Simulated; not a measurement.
In doubt: the program warns that the response may not be converged on this k-mesh (in some of the runs), which bears on dielectric and field responses.

The crystal is H6PbCI3N (CH3NH3PbI3).

The structure was built from a prototype and need not be the compound's stable phase.

The cell holds 12 atoms: 1 C, 1 N, 6 H, 1 Pb and 3 I. Cell: a = 6.201 Å, b = 6.271 Å, c = 6.109 Å, α = 90.1°, β = 89.9°, γ = 89.6°.

```xyz
12
Lattice="6.2012 0.0215 0.0032 0.0215 6.2710 -0.0029 0.0032 -0.0029 6.1090" Properties=species:S:1:pos:R:3 pbc="T T T"
C     5.6744    6.0223    6.1074
N     0.7847    0.3661    0.0019
H     5.8020    4.9312    6.0998
H     1.3654    6.3682    5.2624
H     5.1090    0.0721    5.2107
H     0.7424    1.4058    0.0074
H     5.1064    0.0627    0.9054
H     1.3617    6.3623    0.8420
Pb    3.0412    3.0574    3.0543
I     2.6301    3.4140   -0.0004
I     2.7196   -0.0920    3.0569
I    -0.1534    2.6178    3.0522
```

The structure was relaxed with PBEsol-D3(BJ). The runs that relaxed it are not among those shown. Spin-orbit coupling is left out unless a run names it. PAW set soft_2, made with PBE.

Gaps computed with an electronic-structure code without a self-energy: PBEsol 1.67 eV, PBEsol+SOC 0.74 eV and HSE06 2.27 eV. The mean ε∞ by PBEsol perturbation theory is 6.01.

Question: What gap should G0W0 on PBEsol give (4×4×4 mesh, 799 empty bands, screening to 130 eV, default PAW files)?

About 2.48 eV: on its mesh the run moves the gap from 1.67 eV by +0.81 eV. Among the scalar-relativistic levels given, HSE06 is nearest (−0.21 eV). One-shot corrections scale roughly with one over ε∞, here 0.17. Spin-orbit coupling is not in that value; its −0.93 eV at the PBEsol level would bring it to about 1.55 eV. Bands and cutoff are finite, so the gap is not at the basis limit. The miss can reach some tenths of an eV and take either sign; the mesh is an error of its own. Where an edge is built on 6p states of lead, bismuth or thallium, scalar-relativistic gaps usually stand too wide, by a few tenths to over one eV. The many-body steps are scalar-relativistic: spin-orbit coupling is not in them.

Wall times in the study that this comes from, which may hold more runs than are used here (H6PbCI3N, 12 atoms, cutoff 420 eV), all on 1 × NVIDIA H100 80GB HBM3 (shared by up to 6 runs) with 3 threads of AMD EPYC 7R13 (Zen 3), shared host:

| run | level | k-mesh | empty bands | screening cutoff | frequencies | wall time |
| --- | --- | --- | --- | --- | --- | --- |
| SCF and bands | PBEsol | 4×4×4 | – | – | – | 8.2 s |
| G0W0 | PBEsol | 4×4×4 | 799 | 130 eV | contour deformation | 6 min |
| SCF and bands | HSE06 | 2×2×2 | – | – | – | 19 s |
| SCF and bands | PBEsol, spin-orbit | 4×4×4 | – | – | – | 13 s |
| dielectric response | PBEsol | 4×4×4 | – | – | – | 3.3 min |

[Paths, hosts, dates, memory and timing lines, banners, echoed tables and standing remarks are left out of the program output.]

[Logs are printed without paths, hosts, clocks, repeated set-up lines and the standing remarks that a program may print on its own settings, such as how far it seeks lower states.]

[Runs of the session that timed out or met a known fault of the program may be left out.]

[Cells called generated may have been cut or substituted from an entry of the Crystallography Open Database or the Materials Project.]

[Hosts, paths, dates, database ids (printed as entryN), source tags and the programs' standing remarks are cut or masked in the printed files.]
